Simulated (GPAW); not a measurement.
# ZnBr2 (1T monolayer): sheet polarisability

Wanted: the sheet polarisability of ZnBr2 (1T monolayer), with cost.

Program: GPAW 26.7.0. Level of theory: LDA and many-body steps on it, plane waves. Results are calculated unless marked as measured.

### 1. Starting point

The cell holds 3 atoms: 1 Zn and 2 Br. Cell: a = 3.660 Å, b = 3.660 Å, c = 13.800 Å, α = 90.0°, β = 90.0°, γ = 120.0°. Vacuum lies along c.

Coordinates:

```cif
data_structure
_symmetry_space_group_name_H-M 'P 1'
_symmetry_Int_Tables_number 1
_cell_length_a 3.6599
_cell_length_b 3.6599
_cell_length_c 13.8000
_cell_angle_alpha 90.000
_cell_angle_beta 90.000
_cell_angle_gamma 120.000
_cell_volume 160.08
loop_
_atom_site_label
_atom_site_type_symbol
_atom_site_fract_x
_atom_site_fract_y
_atom_site_fract_z
_atom_site_occupancy
Zn1 Zn 0.00000 0.00000 0.50000 1
Br2 Br 0.33333 0.66667 0.60560 1
Br3 Br 0.66667 0.33333 0.39440 1
```

The structure was relaxed with LDA. The runs that relaxed it are not among those shown.

### 2. Empty states on the mesh, 15×15×1 mesh, 212 bands

This step: GPAW 26.7.0; DFT, LDA, plane waves, PAW.

The sums over transitions need many empty states on a uniform mesh; this step solves for them.

The input, run.py:

```python
import json
import numpy as np
from gpaw.mpi import world
from gpaw import GPAW

calc = GPAW('gs.gpw').fixed_density(kpts={'size': (15, 15, 1), 'gamma': True},
    nbands=247,
    convergence={'bands': 212},
    txt='nscf.txt')
calc.write('full.gpw', mode='all')
res = {}
kpts = calc.get_ibz_k_points()
res['kpts'] = kpts
res['eigenvalues'] = [calc.get_eigenvalues(kpt=k) for k in range(len(kpts))]
res['n_electrons'] = calc.get_number_of_electrons()

if world.rank == 0:
    with open('result.json', 'w') as f:
        json.dump(res, f, default=lambda x: x.tolist())
```

Command:

```bash
> mpirun -n 8 gpaw python run.py
```

Numbers of over 12 decimals in the logs are rounded to 6 here.

The log of the run:

```text
Diagonalizing LCAO Hamiltonian
Converting LCAO to pw mode
convergence criteria:
- Maximum integral of absolute [eigenst]ate change: 4e-08 eV^2 / valence electron
maximum number of iterations: 100

SCF iterations
|iter     |     time |      energy | eigst |  dens |
|iter:   1|  |             | +4.72 |       |
|iter:   2|  |             | +3.46 |       |
|iter:   3|  |             | +2.38 |       |
[...]
|iter:  15|  |             | -6.88 |       |
|iter:  16|  |             | -7.27 |       |
|iter:  17|  |             | -7.59c|       |
SCF steps: 17
  __  _  _
 | _ |_)|_||  |
 |__||  | ||/\| - 26.7.0

Input parameters:
  mode=PW(ecut=600.0),
  convergence={'bands': 212},
  gpts=array([21, 21, 80]),
  kpts=MonkhorstPack(size=(15, 15, 1), gamma=True),
  maxiter=100,
  nbands=247,
  occupations=Occupations(name='fermi-dirac', width=0.001, fixmagmom=False),
  parallel={},
  xc=XC(name='LDA')
# Writing to full.gpw (mode='all')
  [... matrices ...]

timing:  # [seconds]
  Total: 0.755  # ━━━━━━━━━━━━━━━━━━━━━━━━━━━━━━━━━━━━━━━━━━━━━━━━━━━━━━━━━━━
```

Wall time 3.3 min (8 MPI ranks of Intel Xeon Platinum 8375C at 2.90GHz (Ice Lake), shared host); peak memory 2.3 GiB.

Numbers from this step:

| Item | Value |
| --- | --- |
| gap | 3.422 eV |
| k of the valence top | 0.0667, 0, 0 |
| k of the conduction bottom | 0.4667, 0, 0 |
| least direct gap | 3.664 eV |
| k points computed | 27 |
| lowest point of the top converged band, above the valence top | 66.3292 eV |

On this mesh the gap is 3.422 eV.

### 3. RPA response

The response function is computed on a frequency grid, with local fields up to the given cutoff.

This step: linear response, RPA, on LDA, plane waves, PAW.

The input, run.py:

```python
import json
import numpy as np
from gpaw.mpi import world
from gpaw.response.df import DielectricFunction

df = DielectricFunction('full.gpw',
    ecut=50,
    nbands=212,
    eta=0.2,
    frequencies={'type': 'nonlinear', 'domega0': 0.05, 'omega2': 10.0},
    intraband=False,
    truncation='2D',
    txt='df.txt')
res = {'optical': {}, 'eels': []}
for d in 'x':
    y0, y = df.get_polarizability(direction=d, xc='RPA', filename=None)
    res['optical'][d] = [y0.real, y0.imag, y.real, y.imag]
res['w'] = df.get_frequencies()
for q_c in [[0.0666666667, 0, 0], [0.2, 0, 0], [0.4666666667, 0, 0], [0.8, 0, 0], [1.2, 0, 0]]:
    res['eels'].append(df.get_eels_spectrum(q_c=q_c, xc='RPA', filename=None))

if world.rank == 0:
    with open('result.json', 'w') as f:
        json.dump(res, f, default=lambda x: x.tolist())
```

Command:

```bash
> mpirun -n 8 gpaw python run.py
```

The log of the run:

```text
Using integrator: PointIntegrator
NonLinearFrequencyDescriptor(from 0.000 to 84.961 eV, 377 points)
Nonperiodic BCs:  [False False  True]
Using integrator: PointIntegrator
NonLinearFrequencyDescriptor(from 0.000 to 84.961 eV, 377 points)
Nonperiodic BCs:  [False False  True]

Calculating chi0 body with:
    Ground state adapter containing:
    Number of spins: 1
    Number of kpoints: 225
    Number of irreducible kpoints: 27
    Number of completely occupied states: 13
    Number of partially occupied states: 13
    Occupied states memory: 6.998291015625 M / cpu

    Linear response parametrization:
    q_c: [0.0, 0.0, 0.0]
    Number of frequency points: 377
    Planewave cutoff: 50.0
    Number of bands: 212
    Number of planewaves: 123
    Broadening (eta): 0.2
    comm.size: 8
    kncomm.size: 8
    blockcomm.size: 1

    Memory estimate of potentially large arrays:
        chi0_wGG: 87.030533 M / cpu
Integrating chi0 body.

Symmetries of q_c:
    Direct symmetries (Uq -> q): 12
    Indirect symmetries (TUq -> q): 0
In total 12 allowed symmetries.

  [... matrices ...]
27 groups of equivalent kpoints. 88.0% reduction.

Integral kind: spectral function

Calculating chi0 optical extensions with:
    Ground state adapter containing:
    Number of spins: 1
    Number of kpoints: 225
    Number of irreducible kpoints: 27
    Number of completely occupied states: 13
    Number of partially occupied states: 13
    Occupied states memory: 6.998291015625 M / cpu

    Linear response parametrization:
    Number of frequency points: 377
    Planewave cutoff: 50.0
    Number of bands: 212
    Number of planewaves: 123
    Broadening (eta): 0.2
Integrating chi0 head and wings.

Symmetries of q_c:
    Direct symmetries (Uq -> q): 12
    Indirect symmetries (TUq -> q): 0
In total 12 allowed symmetries.

  [... matrices ...]
27 groups of equivalent kpoints. 88.0% reduction.

Integral kind: spectral function wings

Calculating chi0 body with:
    Ground state adapter containing:
    Number of spins: 1
    Number of kpoints: 225
    Number of irreducible kpoints: 27
    Number of completely occupied states: 13
    Number of partially occupied states: 13
    Occupied states memory: 6.998291015625 M / cpu

    Linear response parametrization:
    q_c: [0.0666666667, 0.0, 0.0]
    Number of frequency points: 377
    Planewave cutoff: 50.0
    Number of bands: 212
    Number of planewaves: 123
    Broadening (eta): 0.2
    comm.size: 8
    kncomm.size: 8
    blockcomm.size: 1

    Memory estimate of potentially large arrays:
        chi0_wGG: 87.030533 M / cpu
Integrating chi0 body.

Symmetries of q_c:
    Direct symmetries (Uq -> q): 2
    Indirect symmetries (TUq -> q): 0
In total 2 allowed symmetries.

  [... matrices ...]
120 groups of equivalent kpoints. 46.666667% reduction.

Integral kind: spectral function

[... 4 further calls ...]
```

Run time: 3.5 min. Hardware: 8 MPI ranks; peak memory 5.1 GiB.

This step gave:

```
static polarisability of the sheet (Å) : 1.775
the same without local fields          : 2.075
```

The static value is 1.77.

The Im polarisability of the sheet has structure finer than the step of the table below, so its rows give means over 2 eV, whole bins alone (the curve runs from 0 to 39.8 eV). Peaks (eV: height): xx, no local fields 5.6: 4.09, 6.4: 4.26; xx, local fields 5.6: 3.41, 6.4: 3.70.

RPA, broadening 0.2 eV. Table of Im polarisability of the sheet by photon energy; means over each step:

```
photon energy (eV)  xx, no local fields (Å)  xx, local fields (Å)
                 2                   0.0541                0.0459
                 4                    0.817                 0.710
                 6                     3.66                  3.08
                 8                     2.85                  2.29
                10                     2.13                  1.70
                12                     1.10                  1.03
                14                    0.666                 0.649
                16                    0.384                 0.391
                18                    0.291                 0.285
                20                    0.215                 0.225
                22                    0.179                 0.201
                24                    0.121                 0.172
                26                   0.0877                 0.133
                28                   0.0670                 0.114
                30                   0.0556                0.0973
                32                   0.0458                0.0899
                34                   0.0388                0.0793
                36                   0.0317                0.0661
                38                   0.0256                0.0496
```

### 4. RPA response, local-field cutoff (15×15×1 mesh, 212 bands, screening to 15 eV, broadening 0.2 eV)

Edit run.py of step 3 so:

```diff
@@ -6,3 +6,3 @@
 df = DielectricFunction('full.gpw',
-    ecut=50,
+    ecut=15,
     nbands=212,
@@ -18,3 +18,3 @@
 res['w'] = df.get_frequencies()
-for q_c in [[0.0666666667, 0, 0], [0.2, 0, 0], [0.4666666667, 0, 0], [0.8, 0, 0], [1.2, 0, 0]]:
+for q_c in [[0.4666666667, 0, 0]]:
     res['eels'].append(df.get_eels_spectrum(q_c=q_c, xc='RPA', filename=None))
```

Command:

```bash
> mpirun -n 8 gpaw python run.py
```

The log of the run:

```text
Using integrator: PointIntegrator
NonLinearFrequencyDescriptor(from 0.000 to 84.961 eV, 377 points)
Nonperiodic BCs:  [False False  True]
Using integrator: PointIntegrator
NonLinearFrequencyDescriptor(from 0.000 to 84.961 eV, 377 points)
Nonperiodic BCs:  [False False  True]

Calculating chi0 body with:
    Ground state adapter containing:
    Number of spins: 1
    Number of kpoints: 225
    Number of irreducible kpoints: 27
    Number of completely occupied states: 13
    Number of partially occupied states: 13
    Occupied states memory: 6.998291015625 M / cpu

    Linear response parametrization:
    q_c: [0.0, 0.0, 0.0]
    Number of frequency points: 377
    Planewave cutoff: 15.0
    Number of bands: 212
    Number of planewaves: 15
    Broadening (eta): 0.2
    comm.size: 8
    kncomm.size: 8
    blockcomm.size: 1

    Memory estimate of potentially large arrays:
        chi0_wGG: 1.294327 M / cpu
Integrating chi0 body.

Symmetries of q_c:
    Direct symmetries (Uq -> q): 12
    Indirect symmetries (TUq -> q): 0
In total 12 allowed symmetries.

  [... matrices ...]
27 groups of equivalent kpoints. 88.0% reduction.

Integral kind: spectral function

Calculating chi0 optical extensions with:
    Ground state adapter containing:
    Number of spins: 1
    Number of kpoints: 225
    Number of irreducible kpoints: 27
    Number of completely occupied states: 13
    Number of partially occupied states: 13
    Occupied states memory: 6.998291015625 M / cpu

    Linear response parametrization:
    Number of frequency points: 377
    Planewave cutoff: 15.0
    Number of bands: 212
    Number of planewaves: 15
    Broadening (eta): 0.2
Integrating chi0 head and wings.

Symmetries of q_c:
    Direct symmetries (Uq -> q): 12
    Indirect symmetries (TUq -> q): 0
In total 12 allowed symmetries.

  [... matrices ...]
27 groups of equivalent kpoints. 88.0% reduction.

Integral kind: spectral function wings

Calculating chi0 body with:
    Ground state adapter containing:
    Number of spins: 1
    Number of kpoints: 225
    Number of irreducible kpoints: 27
    Number of completely occupied states: 13
    Number of partially occupied states: 13
    Occupied states memory: 6.998291015625 M / cpu

    Linear response parametrization:
    q_c: [0.4666666667, 0.0, 0.0]
    Number of frequency points: 377
    Planewave cutoff: 15.0
    Number of bands: 212
    Number of planewaves: 24
    Broadening (eta): 0.2
    comm.size: 8
    kncomm.size: 8
    blockcomm.size: 1

    Memory estimate of potentially large arrays:
        chi0_wGG: 3.3134765625 M / cpu
Integrating chi0 body.

Symmetries of q_c:
    Direct symmetries (Uq -> q): 2
    Indirect symmetries (TUq -> q): 0
In total 2 allowed symmetries.

  [... matrices ...]
120 groups of equivalent kpoints. 46.666667% reduction.

Integral kind: spectral function
```

It took 79 s on 8 MPI ranks; peak memory 3.4 GiB.

Numbers from this step:

* static polarisability of the sheet (Å): 2.030
* the same without local fields: 2.075

The static value is 2.03.

### 5. RPA response, fewer bands (15×15×1 mesh, 18 bands, screening to 50 eV, broadening 0.2 eV)

Edit run.py of step 4 so:

```diff
@@ -6,4 +6,4 @@
 df = DielectricFunction('full.gpw',
-    ecut=15,
-    nbands=212,
+    ecut=50,
+    nbands=18,
     eta=0.2,
@@ -18,3 +18,3 @@
 res['w'] = df.get_frequencies()
-for q_c in [[0.4666666667, 0, 0]]:
+for q_c in []:
     res['eels'].append(df.get_eels_spectrum(q_c=q_c, xc='RPA', filename=None))
```

Command:

```bash
> mpirun -n 8 gpaw python run.py
```

The log of the run:

```text
Using integrator: PointIntegrator
NonLinearFrequencyDescriptor(from 0.000 to 24.258 eV, 243 points)
Nonperiodic BCs:  [False False  True]
Using integrator: PointIntegrator
NonLinearFrequencyDescriptor(from 0.000 to 24.258 eV, 243 points)
Nonperiodic BCs:  [False False  True]

Calculating chi0 body with:
    Ground state adapter containing:
    Number of spins: 1
    Number of kpoints: 225
    Number of irreducible kpoints: 27
    Number of completely occupied states: 13
    Number of partially occupied states: 13
    Occupied states memory: 6.998291015625 M / cpu

    Linear response parametrization:
    q_c: [0.0, 0.0, 0.0]
    Number of frequency points: 243
    Planewave cutoff: 50.0
    Number of bands: 18
    Number of planewaves: 123
    Broadening (eta): 0.2
    comm.size: 8
    kncomm.size: 8
    blockcomm.size: 1

    Memory estimate of potentially large arrays:
        chi0_wGG: 56.096603 M / cpu
Integrating chi0 body.

Symmetries of q_c:
    Direct symmetries (Uq -> q): 12
    Indirect symmetries (TUq -> q): 0
In total 12 allowed symmetries.

  [... matrices ...]
27 groups of equivalent kpoints. 88.0% reduction.

Integral kind: spectral function

Calculating chi0 optical extensions with:
    Ground state adapter containing:
    Number of spins: 1
    Number of kpoints: 225
    Number of irreducible kpoints: 27
    Number of completely occupied states: 13
    Number of partially occupied states: 13
    Occupied states memory: 6.998291015625 M / cpu

    Linear response parametrization:
    Number of frequency points: 243
    Planewave cutoff: 50.0
    Number of bands: 18
    Number of planewaves: 123
    Broadening (eta): 0.2
Integrating chi0 head and wings.

Symmetries of q_c:
    Direct symmetries (Uq -> q): 12
    Indirect symmetries (TUq -> q): 0
In total 12 allowed symmetries.

  [... matrices ...]
27 groups of equivalent kpoints. 88.0% reduction.

Integral kind: spectral function wings
```

Wall time 12 s (8 MPI ranks); peak memory 3 GiB.

Numbers from this step:

```
static polarisability of the sheet (Å) : 1.541
the same without local fields          : 1.684
```

(Continued in part 2 of 2.)

[Paths, hosts, dates, memory and timing lines, banners, echoed tables and standing remarks are left out of the program output.]

[Logs are printed without paths, hosts, clocks, repeated set-up lines and the standing remarks that a program may print on its own settings, such as how far it seeks lower states.]

[Runs of the session that timed out or met a known fault of the program may be left out.]

[Hosts, paths, dates, database ids (printed as entryN), source tags and the programs' standing remarks are cut or masked in the printed files.]
